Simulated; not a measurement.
# Bi3.2O66.1Te30.6 (186 atoms): melt and quench, part 3 of 5

Aim: cool Bi3.2O66.1Te30.6 (186 atoms) from the melt with forces from DFT, and see what structure freezes in.

Kohn-Sham DFT, r2SCAN+D3(BJ), PAW (set soft_2), plane waves.

The cell: 6 Bi, 123 O and 57 Te. Only the Γ point is sampled, in a cell whose shortest periodic width is 15 Å. No spin–orbit coupling is included.

So far, density (g/cm³): step 5 (local order late in the run) 5.43.

## (6) Quench from 1350 to 300 K

The set temperature is lowered linearly, to freeze the liquid.

Input file input.yaml:

```yaml
crystal:
  lattice:
    - [14.7506, 0.0, 0.0]
    - [0.0, 14.7506, 0.0]
    - [0.0, 0.0, 14.7506]
  atoms:
    - { symbol: Bi, position: [0.6145, 0.03354, 0.22405] }
    - { symbol: Bi, position: [0.70024, 0.31204, 0.79638] }
    - { symbol: Bi, position: [0.47905, 0.38922, 0.69417] }
    - { symbol: Bi, position: [0.06902, 0.591, 0.91215] }
    - { symbol: Bi, position: [0.82854, 0.9695, 0.34584] }
    - { symbol: Bi, position: [0.96444, 0.27427, 0.69936] }
    - { symbol: O, position: [0.15515, 0.61669, 0.57804] }
    - { symbol: O, position: [0.13576, 0.47215, 0.88739] }
    - { symbol: O, position: [0.00025, 0.79865, 0.43871] }
    - { symbol: O, position: [0.84244, 0.60284, 0.81774] }
    - { symbol: O, position: [0.93996, 0.48539, 0.32892] }
    - { symbol: O, position: [0.35114, 0.40133, 0.84047] }
    - { symbol: O, position: [0.5732, 0.01566, 0.70741] }
    - { symbol: O, position: [0.7133, 0.17944, 0.23669] }
    - { symbol: O, position: [0.06789, 0.56817, 0.21157] }
    - { symbol: O, position: [0.10224, 0.07991, 0.9582] }
    - { symbol: O, position: [0.46007, 0.26749, 0.79179] }
    - { symbol: O, position: [0.29786, 0.53816, 0.54722] }
    - { symbol: O, position: [0.43819, 0.1231, 0.66436] }
    - { symbol: O, position: [0.92805, 0.68052, 0.08536] }
    - { symbol: O, position: [0.128, 0.28563, 0.0754] }
    - { symbol: O, position: [0.08905, 0.91907, 0.56255] }
    - { symbol: O, position: [0.54923, 0.78273, 0.97272] }
    - { symbol: O, position: [0.91823, 0.08556, 0.54333] }
    - { symbol: O, position: [0.9792, 0.57759, 0.5056] }
    - { symbol: O, position: [0.5651, 0.38745, 0.82966] }
    - { symbol: O, position: [0.70046, 0.70297, 0.15334] }
    - { symbol: O, position: [0.00332, 0.95811, 0.41644] }
    - { symbol: O, position: [0.84589, 0.27179, 0.83681] }
    - { symbol: O, position: [0.1284, 0.6373, 0.07485] }
    - { symbol: O, position: [0.40088, 0.67857, 0.5671] }
    - { symbol: O, position: [0.51712, 0.70022, 0.23332] }
    [... 148 atom lines left out ...]
    - { symbol: Te, position: [0.75737, 0.34672, 0.50832] }
    - { symbol: Te, position: [0.02212, 0.68959, 0.15801] }
    - { symbol: Te, position: [0.63191, 0.57704, 0.2695] }
    - { symbol: Te, position: [0.48392, 0.33849, 0.42844] }
    - { symbol: Te, position: [0.89921, 0.76003, 0.37439] }
    - { symbol: Te, position: [0.35143, 0.26149, 0.8707] }
kpoints:
  mp_grid: { grid: [1, 1, 1] }
hamiltonian:
  xc: r2scan
  dispersion: d3bj
scf:
  occupations: { method: fermi_dirac, width: 0.116 }
output:
  forces: true
md:
  timestep: 2
  n_steps: 270
  ensemble: nvt_langevin
  temperature: 1350
  initial_velocities: maxwell_boltzmann
  seed: 206
  temperature_schedule: [{ n_steps: 270, end_temperature: 300.0 }]
```

Launch:

```
dft run input.yaml --threads 32 --pin off --max-ram 92160MiB --backend cuda --events-out ev --progress --plain --runs-dir out --max-vram 78GiB
```

Log:

```text
[...]
Crystal: 186 atoms, lattice volume = 3209.439 Å³
Basis set: ecut = 500 eV, 81313 PW (Γ), exchange–correlation on 432×432×432 points (64 copies of the dense FFT grid, shifted against one another)
Bands: 1062, of which v1, the nominal top of the filled ones, is band 870 counted from 1 (869 counted from 0)
Symmetry: 1 space group operations
k-points: 1
[...]
SCF iter   1: F=—  HF=-542914.614000 eV  |F-HF|=—  |Δ(HF+E_count)|=         —  Δρ=1.30e-2  dr2=9.91e0  dr2_τ=8.93e0  ethr=1.77e-3  ⟨swp⟩=5.0  Hψ=4670  notcnv=0  defer=107
[...]
SCF iter   2: F=—  HF=-542922.536225 eV  |F-HF|=—  |Δ(HF+E_count)|=    7.92e0  Δρ=2.87e-2  dr2=5.09e1  dr2_τ=2.33e0  ethr=5.70e-4  ⟨swp⟩=3.0  Hψ=2237  notcnv=0  defer=116  recentre
[...]
SCF iter  28: F=-542916.539583 eV  HF=-542916.539584 eV  |F-HF|=4.67e-8  |Δ(HF+E_count)|=   1.18e-8  Δρ=1.30e-6  dr2=6.06e-8  dr2_τ=3.01e-9  ethr=5.75e-12  ⟨swp⟩=4.0  Hψ=2528  notcnv=0
SCF 1 converged in 28 iterations: F = -542916.539583 eV  dr2 = 6.06e-8
[...]
md step     0: t =     0.00 fs  T =  1342.7 K (target 1350.0 K)  F+E_penalty+E_count = -542916.53958348 eV  E_kin = 32.282685 eV  (28 SCF iters)
[... from here on, the SCF cycles and remarks between the steps are left out ...]
md step    15: t =    30.00 fs  T =  1371.0 K (target 1293.6 K)  F+E_penalty+E_count = -542920.88078080 eV  E_kin = 32.961366 eV  (16 SCF iters)
md step    36: t =    72.00 fs  T =  1467.0 K (target 1211.9 K)  F+E_penalty+E_count = -542924.28351492 eV  E_kin = 35.270187 eV  (12 SCF iters)
md step    57: t =   114.00 fs  T =  1364.2 K (target 1130.3 K)  F+E_penalty+E_count = -542926.87163040 eV  E_kin = 32.798703 eV  (11 SCF iters)
md step    78: t =   156.00 fs  T =  1420.6 K (target 1048.6 K)  F+E_penalty+E_count = -542932.13681686 eV  E_kin = 34.154862 eV  (11 SCF iters)
md step    99: t =   198.00 fs  T =  1222.8 K (target 966.9 K)  F+E_penalty+E_count = -542930.75473388 eV  E_kin = 29.398009 eV  (12 SCF iters)
md step   120: t =   240.00 fs  T =  1067.9 K (target 885.3 K)  F+E_penalty+E_count = -542930.56495819 eV  E_kin = 25.673975 eV  (14 SCF iters)
md step   141: t =   282.00 fs  T =  1038.9 K (target 803.6 K)  F+E_penalty+E_count = -542936.01974469 eV  E_kin = 24.977646 eV  (11 SCF iters)
md step   162: t =   324.00 fs  T =  1025.2 K (target 721.9 K)  F+E_penalty+E_count = -542940.80678134 eV  E_kin = 24.648504 eV  (12 SCF iters)
md step   183: t =   366.00 fs  T =   862.1 K (target 640.3 K)  F+E_penalty+E_count = -542944.05269429 eV  E_kin = 20.728069 eV  (12 SCF iters)
md step   204: t =   408.00 fs  T =   881.8 K (target 558.6 K)  F+E_penalty+E_count = -542949.28835967 eV  E_kin = 21.199758 eV  (11 SCF iters)
md step   222: t =   444.00 fs  T =   705.3 K (target 488.6 K)  F+E_penalty+E_count = -542949.71078904 eV  E_kin = 16.957618 eV  (11 SCF iters)
md step   225: t =   450.00 fs  T =   745.5 K (target 476.9 K)  F+E_penalty+E_count = -542951.14093973 eV  E_kin = 17.923314 eV  (9 SCF iters)
md step   228: t =   456.00 fs  T =   726.6 K (target 465.3 K)  F+E_penalty+E_count = -542951.88979371 eV  E_kin = 17.468176 eV  (8 SCF iters)
md step   231: t =   462.00 fs  T =   703.8 K (target 453.6 K)  F+E_penalty+E_count = -542952.79481180 eV  E_kin = 16.920875 eV  (8 SCF iters)
md step   234: t =   468.00 fs  T =   679.6 K (target 441.9 K)  F+E_penalty+E_count = -542953.30299965 eV  E_kin = 16.340067 eV  (8 SCF iters)
md step   237: t =   474.00 fs  T =   657.9 K (target 430.3 K)  F+E_penalty+E_count = -542953.94877386 eV  E_kin = 15.818491 eV  (8 SCF iters)
md step   240: t =   480.00 fs  T =   643.1 K (target 418.6 K)  F+E_penalty+E_count = -542954.08398388 eV  E_kin = 15.462464 eV  (10 SCF iters)
md step   243: t =   486.00 fs  T =   586.9 K (target 406.9 K)  F+E_penalty+E_count = -542953.79345064 eV  E_kin = 14.110864 eV  (8 SCF iters)
md step   246: t =   492.00 fs  T =   593.6 K (target 395.3 K)  F+E_penalty+E_count = -542954.41229788 eV  E_kin = 14.270547 eV  (8 SCF iters)
md step   249: t =   498.00 fs  T =   608.6 K (target 383.6 K)  F+E_penalty+E_count = -542955.42920868 eV  E_kin = 14.631413 eV  (8 SCF iters)
md step   252: t =   504.00 fs  T =   595.6 K (target 371.9 K)  F+E_penalty+E_count = -542955.86780595 eV  E_kin = 14.318450 eV  (8 SCF iters)
md step   255: t =   510.00 fs  T =   574.5 K (target 360.3 K)  F+E_penalty+E_count = -542955.97706365 eV  E_kin = 13.811796 eV  (8 SCF iters)
md step   258: t =   516.00 fs  T =   568.4 K (target 348.6 K)  F+E_penalty+E_count = -542956.32150965 eV  E_kin = 13.666514 eV  (8 SCF iters)
md step   261: t =   522.00 fs  T =   526.2 K (target 336.9 K)  F+E_penalty+E_count = -542956.27066383 eV  E_kin = 12.652018 eV  (8 SCF iters)
md step   264: t =   528.00 fs  T =   509.6 K (target 325.3 K)  F+E_penalty+E_count = -542956.49940337 eV  E_kin = 12.250826 eV  (8 SCF iters)
md step   267: t =   534.00 fs  T =   491.9 K (target 313.6 K)  F+E_penalty+E_count = -542957.15965461 eV  E_kin = 11.826999 eV  (8 SCF iters)
md step   269: t =   538.00 fs  T =   485.3 K (target 305.8 K)  F+E_penalty+E_count = -542957.93396254 eV  E_kin = 11.668594 eV  (8 SCF iters)
md step   270: t =   540.00 fs  T =   499.8 K (target 301.9 K)  F+E_penalty+E_count = -542958.29634988 eV  E_kin = 12.017341 eV  (10 SCF iters)
SCF converged after 10 iterations
[...]
Free energy (F): -542958.296350 eV
[...]
Internal energy: -542958.204078 eV  (E = F + TS)
E sigma→0 (E₀):  -542958.250214 eV
Entropy (-TS):   -0.092272 eV (-0.496 meV/atom)
Fermi energy:    7.662547 eV
[...]
--- Forces (eV/Å), atoms counted from 1 ---
[... 186 lines of forces left out ...]
  max |Σ_I F_I| component: 4.25e-5 eV/Å
--- MD trajectory: 270 steps, t = 0.0 → 540.0 fs ---
[...]
```

The job ended after 11 min (1 × NVIDIA GB200 with 32 threads of Arm Neoverse V2, shared host; peak memory 2.4 GiB).

That memory is the host's.

The trajectory, sampled:

```csv
time (fs),T (K),potential (meV/atom)
0.0,1343,0.0
36.0,1380,-22.8
72.0,1467,-41.6
108.0,1351,-51.6
144.0,1392,-79.8
180.0,1254,-74.8
216.0,1205,-80.0
252.0,1070,-85.5
288.0,1057,-106.8
324.0,1025,-130.5
360.0,931,-149.3
396.0,732,-155.7
432.0,762,-174.5
468.0,680,-197.7
504.0,596,-211.4
540.0,500,-224.5
```

Mean square displacement at the end: Bi 0.33 Å², O 1.4 Å², Te 0.51 Å².

Potential energy along the quench, in blocks of steps:

```csv
from (ps),to (ps),mean T (K),"potential energy (meV/atom, from the first step)"
0.00,0.04,1376,-17.3
0.04,0.08,1439,-35.5
0.08,0.12,1348,-47.1
0.13,0.16,1382,-76.5
0.17,0.20,1264,-77.1
0.21,0.25,1152,-78.3
0.25,0.29,1067,-97.7
0.29,0.32,1007,-120.3
0.33,0.36,983,-141.0
0.37,0.40,834,-157.1
0.40,0.43,804,-173.3
0.44,0.47,714,-186.6
0.47,0.50,614,-204.6
0.51,0.54,528,-216.2
```

The set temperature runs from 1350 K to 300 K at 1944 K/ps. The potential energy falls by 199 meV/atom from the first block (1376 K) to the last (528 K); harmonic vibrations alone would give 110 meV/atom, and the rest comes from structural change and anharmonicity.

## (7) Held at 300 K

A hold at room temperature samples the structure of the quenched cell.

Input file input.yaml:

```yaml
crystal:
  lattice:
    - [14.7506, 0.0, 0.0]
    - [0.0, 14.7506, 0.0]
    - [0.0, 0.0, 14.7506]
  atoms:
    - { symbol: Bi, position: [0.61445, 0.01646, 0.19095] }
    - { symbol: Bi, position: [0.72167, 0.32086, 0.78766] }
    - { symbol: Bi, position: [0.49143, 0.37827, 0.70916] }
    - { symbol: Bi, position: [0.10408, 0.60958, 0.94166] }
    - { symbol: Bi, position: [0.80081, 0.97476, 0.30055] }
    - { symbol: Bi, position: [0.97713, 0.26847, 0.65834] }
    - { symbol: O, position: [0.11421, 0.54177, 0.54196] }
    - { symbol: O, position: [0.16596, 0.48705, 0.89229] }
    - { symbol: O, position: [0.95348, 0.78622, 0.46996] }
    - { symbol: O, position: [0.85472, 0.62324, 0.80062] }
    - { symbol: O, position: [0.85429, 0.56415, 0.38194] }
    - { symbol: O, position: [0.35904, 0.38801, 0.80591] }
    - { symbol: O, position: [0.60253, 0.00114, 0.69122] }
    - { symbol: O, position: [0.69332, 0.16384, 0.18116] }
    - { symbol: O, position: [0.0799, 0.60251, 0.23543] }
    - { symbol: O, position: [0.1233, 0.08971, 0.85067] }
    - { symbol: O, position: [0.46317, 0.25283, 0.83865] }
    - { symbol: O, position: [0.30723, 0.49742, 0.52781] }
    - { symbol: O, position: [0.43683, 0.09635, 0.68145] }
    - { symbol: O, position: [0.9107, 0.68528, 0.21621] }
    - { symbol: O, position: [0.08055, 0.23777, 0.02466] }
    - { symbol: O, position: [0.07105, 0.90739, 0.56829] }
    - { symbol: O, position: [0.59951, 0.7705, 0.91929] }
    - { symbol: O, position: [0.91476, 0.11603, 0.60037] }
    - { symbol: O, position: [0.94459, 0.5524, 0.54058] }
    - { symbol: O, position: [0.57651, 0.41699, 0.82026] }
    - { symbol: O, position: [0.78442, 0.73676, 0.08398] }
    - { symbol: O, position: [0.97058, 0.97184, 0.42062] }
    - { symbol: O, position: [0.831, 0.24067, 0.85102] }
    - { symbol: O, position: [0.00433, 0.60159, 0.06781] }
    - { symbol: O, position: [0.4175, 0.64667, 0.56686] }
    - { symbol: O, position: [0.45803, 0.74951, 0.29436] }
    [... 148 atom lines left out ...]
    - { symbol: Te, position: [0.79201, 0.35615, 0.53818] }
    - { symbol: Te, position: [0.02974, 0.7219, 0.19301] }
    - { symbol: Te, position: [0.55484, 0.54853, 0.25688] }
    - { symbol: Te, position: [0.45184, 0.28557, 0.47847] }
    - { symbol: Te, position: [0.89854, 0.74868, 0.34116] }
    - { symbol: Te, position: [0.34257, 0.25829, 0.85651] }
kpoints:
  mp_grid: { grid: [1, 1, 1] }
hamiltonian:
  xc: r2scan
  dispersion: d3bj
scf:
  occupations: { method: fermi_dirac, width: 0.05 }
output:
  forces: true
md:
  timestep: 2
  n_steps: 200
  ensemble: nvt_nose_hoover
  temperature: 300
  initial_velocities: maxwell_boltzmann
  seed: 7722
```

Log:

```text
[...]
Crystal: 186 atoms, lattice volume = 3209.439 Å³
Basis set: ecut = 500 eV, 81313 PW (Γ), exchange–correlation on 432×432×432 points (64 copies of the dense FFT grid, shifted against one another)
Bands: 1056, of which v1, the nominal top of the filled ones, is band 870 counted from 1 (869 counted from 0)
Symmetry: 1 space group operations
k-points: 1
[...]
SCF iter   1: F=—  HF=-542955.933819 eV  |F-HF|=—  |Δ(HF+E_count)|=         —  Δρ=9.63e-3  dr2=4.24e0  dr2_τ=8.69e0  ethr=1.77e-3  ⟨swp⟩=6.0  Hψ=4725  notcnv=0
[...]
SCF iter   3: F=—  HF=-542958.283729 eV  |F-HF|=—  |Δ(HF+E_count)|=   5.14e-2  Δρ=2.53e-3  dr2=2.23e-1  dr2_τ=2.42e-2  ethr=4.38e-5  ⟨swp⟩=4.0  Hψ=1396  notcnv=0  defer=119
[...]
SCF 1 converged in 13 iterations: F = -542958.270819 eV  dr2 = 2.69e-8
[...]
md step    12: t =    24.00 fs  T =   412.4 K  F+E_penalty+E_count = -542961.01796518 eV  E_kin = 9.862039 eV  conserved = -542951.10883447 eV  (5 SCF iters)
[... from here on, the SCF cycles and remarks between the steps are left out ...]
md step    33: t =    66.00 fs  T =   397.9 K  F+E_penalty+E_count = -542961.44608711 eV  E_kin = 9.515333 eV  conserved = -542951.11049840 eV  (5 SCF iters)
md step    54: t =   108.00 fs  T =   403.3 K  F+E_penalty+E_count = -542962.61111829 eV  E_kin = 9.643618 eV  conserved = -542951.10959554 eV  (5 SCF iters)
md step    75: t =   150.00 fs  T =   383.0 K  F+E_penalty+E_count = -542963.21656797 eV  E_kin = 9.159300 eV  conserved = -542951.11312291 eV  (5 SCF iters)
md step    96: t =   192.00 fs  T =   413.5 K  F+E_penalty+E_count = -542965.11621860 eV  E_kin = 9.888636 eV  conserved = -542951.12021595 eV  (5 SCF iters)
md step   117: t =   234.00 fs  T =   380.0 K  F+E_penalty+E_count = -542965.45717933 eV  E_kin = 9.087918 eV  conserved = -542951.12812131 eV  (5 SCF iters)
md step   138: t =   276.00 fs  T =   336.7 K  F+E_penalty+E_count = -542965.35724285 eV  E_kin = 8.052608 eV  conserved = -542951.12377663 eV  (4 SCF iters)
md step   159: t =   318.00 fs  T =   333.8 K  F+E_penalty+E_count = -542966.12935612 eV  E_kin = 7.982004 eV  conserved = -542951.12264601 eV  (6 SCF iters)
md step   180: t =   360.00 fs  T =   322.7 K  F+E_penalty+E_count = -542966.74085858 eV  E_kin = 7.717778 eV  conserved = -542951.12573465 eV  (10 SCF iters)
md step   195: t =   390.00 fs  T =   329.4 K  F+E_penalty+E_count = -542967.50354620 eV  E_kin = 7.877823 eV  conserved = -542951.12813640 eV  (5 SCF iters)
md step   198: t =   396.00 fs  T =   311.0 K  F+E_penalty+E_count = -542967.17646881 eV  E_kin = 7.438166 eV  conserved = -542951.12531202 eV  (5 SCF iters)
md step   199: t =   398.00 fs  T =   307.7 K  F+E_penalty+E_count = -542967.13131610 eV  E_kin = 7.357084 eV  conserved = -542951.12487739 eV  (5 SCF iters)
md step   200: t =   400.00 fs  T =   306.4 K  F+E_penalty+E_count = -542967.13602808 eV  E_kin = 7.326048 eV  conserved = -542951.12507863 eV  (10 SCF iters)
SCF converged after 10 iterations
[...]
Free energy (F): -542967.136028 eV
[...]
Internal energy: -542967.136026 eV  (E = F + TS)
E sigma→0 (E₀):  -542967.136027 eV
Entropy (-TS):   -0.000002 eV (-0.000 meV/atom)
Fermi energy:    7.660767 eV
[...]
--- Forces (eV/Å), atoms counted from 1 ---
[... 186 lines of forces left out ...]
  max |Σ_I F_I| component: 1.07e-4 eV/Å
--- MD trajectory: 200 steps, t = 0.0 → 400.0 fs ---
[...]
conserved energy: peak-to-peak 3.711e-2 eV (1.995e-4 eV/atom) over 400.0 fs
```

Wall time 4.9 min (1 × NVIDIA GB200 with 32 threads); peak memory 2.2 GiB; 14 min of CPU time.

That memory is the host's.

The trajectory, sampled:

```csv
time (fs),T (K),potential (meV/atom),conserved (meV/atom)
0.0,300,0.0,0.00
30.0,430,-17.4,-0.10
54.0,358,-10.4,-0.05
84.0,417,-22.0,-0.08
108.0,403,-23.3,-0.07
138.0,393,-26.1,-0.09
162.0,391,-29.3,-0.12
192.0,414,-36.8,-0.13
216.0,357,-33.2,-0.13
246.0,334,-34.3,-0.10
266.0,327,-35.7,-0.13
294.0,326,-38.7,-0.13
318.0,334,-42.3,-0.14
348.0,328,-45.0,-0.15
372.0,339,-48.9,-0.17
400.0,306,-47.7,-0.15
```

Mean square displacement from the first frame to the last: Bi 0.14 Å², O 0.50 Å², Te 0.27 Å².

Table of mean square displacement by time lag:

```csv
time lag (fs),Bi (Å²),O (Å²),Te (Å²)
2.0,2.0e-5,2.2e-4,3.1e-5
10.0,4.9e-4,0.00525,7.8e-4
18.0,0.00158,0.0153,0.00246
26.0,0.00325,0.0276,0.00496
34.0,0.00548,0.0400,0.00816
42.0,0.00822,0.0520,0.0119
50.0,0.0114,0.0638,0.0162
58.0,0.0151,0.0754,0.0210
68.0,0.0201,0.0887,0.0274
76.0,0.0246,0.0981,0.0328
84.0,0.0294,0.107,0.0385
92.0,0.0346,0.116,0.0443
100.0,0.0399,0.125,0.0503
108.0,0.0456,0.135,0.0564
116.0,0.0514,0.145,0.0627
124.0,0.0573,0.156,0.0690
134.0,0.0650,0.168,0.0770
142.0,0.0713,0.179,0.0834
150.0,0.0778,0.189,0.0898
158.0,0.0843,0.199,0.0961
166.0,0.0909,0.209,0.103
174.0,0.0976,0.219,0.109
182.0,0.104,0.228,0.115
190.0,0.111,0.237,0.122
200.0,0.119,0.248,0.130
```

Over the second half of 400 fs the temperature averages 342 K, falling from about 359 to 329 K (means over the first and last quarter of that half). The conserved energy stays within 0.20 meV/atom, peak to peak. From first frame to last O has the largest mean square displacement, 0.50 Å² at the end; the farthest move is 2.22 Å. The run spans 0.40 ps, too short for its means to be equilibrium values.

## (8) Local order late in the run

The g(r) is a mean over the second half; what follows it is taken at the last frame.

Density 5.43 g/cm³, 17.25 Å³ an atom.

Mean of 14 frames. Pair distribution functions g(r), in bins of 0.2 Å:

```csv
r (Å),total,O-O,O-Te,O-Bi,Te-Te,Te-Bi,Bi-Bi
1.30,0.01,0.03,0.00,0.00,0.00,0.00,0.00
1.50,0.06,0.13,0.00,0.00,0.00,0.00,0.00
1.70,0.10,0.00,0.26,0.00,0.00,0.00,0.00
1.90,2.52,0.00,6.21,0.16,0.00,0.00,0.00
2.10,1.15,0.00,2.39,4.28,0.00,0.00,0.00
2.30,0.47,0.06,0.78,3.04,0.00,0.00,0.00
2.50,0.59,0.95,0.33,0.95,0.00,0.00,0.00
2.70,1.30,2.49,0.43,0.89,0.04,0.00,0.00
2.90,1.42,2.58,0.63,0.66,0.08,0.00,0.00
3.10,0.87,1.21,0.67,0.46,0.52,0.00,0.00
3.30,0.77,0.73,0.76,0.62,1.14,0.26,5.92
3.50,0.78,0.63,0.76,0.41,1.56,1.80,0.43
3.70,0.92,0.59,0.84,0.50,2.40,3.92,0.00
3.90,0.90,0.64,1.02,0.61,1.26,2.84,7.53
4.10,0.96,0.92,0.96,0.99,1.28,0.50,1.55
4.30,1.09,1.01,1.15,1.26,1.21,1.08,0.00
4.50,1.17,1.01,1.32,1.50,1.23,1.11,0.00
4.70,1.09,1.07,1.11,1.38,1.12,0.67,0.00
4.90,1.02,1.03,0.96,1.12,1.15,0.93,0.00
5.10,0.96,1.07,0.82,1.15,0.94,0.85,0.00
5.30,1.01,1.16,0.95,1.03,0.75,0.39,0.00
5.50,1.02,1.06,1.06,0.90,0.69,1.04,0.00
5.70,1.00,1.07,1.04,0.88,0.67,0.94,0.00
5.90,1.02,0.97,1.09,1.01,0.92,0.98,0.00
6.10,0.96,0.91,1.03,1.09,0.75,1.04,0.00
6.30,0.95,0.91,1.03,0.85,0.88,0.93,0.00
6.50,0.97,0.97,0.96,0.88,1.01,1.09,0.59
6.70,1.01,0.98,1.02,0.94,1.14,0.89,1.02
```

Bonds by pair of elements; cutoffs follow the first minimum of g(r), held within bounds set by covalent radii, and pairs that aren't listed don't count as bonded:

```csv
pair A-B,cutoff (Å),bonds,mean length (Å),spread (Å),shortest (Å),B about A,A about B
O-O,1.49,2,1.47,0.007,1.46,0.033,0.033
O-Te,2.49,214,2.01,0.157,1.77,1.74,3.75
O-Bi,2.62,26,2.26,0.149,1.99,0.211,4.33
Te-Te,3.12,4,3.03,0.106,2.85,0.14,0.14
```

The cutoff for O-Bi falls short of the minimum of g(r), so counts run low and odd coordinations can be artefacts.

How many atoms have how many bonded neighbours:

```csv
element,mean,1,2,3,4,5,6
Bi,4.33,0,0,0,4,2,0
O,1.98,12,101,10,0,0,0
Te,3.90,0,2,13,32,9,1
```

Rings of the network by King's shortest-path rule, up to 12 atoms, one path for each pair of neighbours; H, halogens, alkali and alkaline-earth atoms are left out, and the last column divides by all other atoms, bonded or not:

```csv
ring size (atoms),rings,per network atom
3,6,0.032
4,15,0.081
5,1,0.005
6,6,0.032
8,10,0.054
9,3,0.016
10,17,0.091
11,1,0.005
12,12,0.065
```

For some of the pairs, g(r) has its first main peak near 2.8 Å (O-O), 1.9 Å (O-Te), 2.2 Å (O-Bi), 3.7 Å (Te-Te) and 3.7 Å (Te-Bi). 2 O–O bonds of about 1.47 Å are present, a peroxide length; random starts, short melts and fast quenches favour such defects. Rings of 10 atoms are the most common (24 % of those counted); sizes run from 3 to 12, where the search stops.

(Continued in part 4 of 5.)

[Logs are printed without paths, hosts, clocks, repeated set-up lines and the standing remarks that a program may print on its own settings, such as how far it seeks lower states.]

[Hosts, paths, dates, database ids (printed as entryN), source tags and the programs' standing remarks are cut or masked in the printed files.]
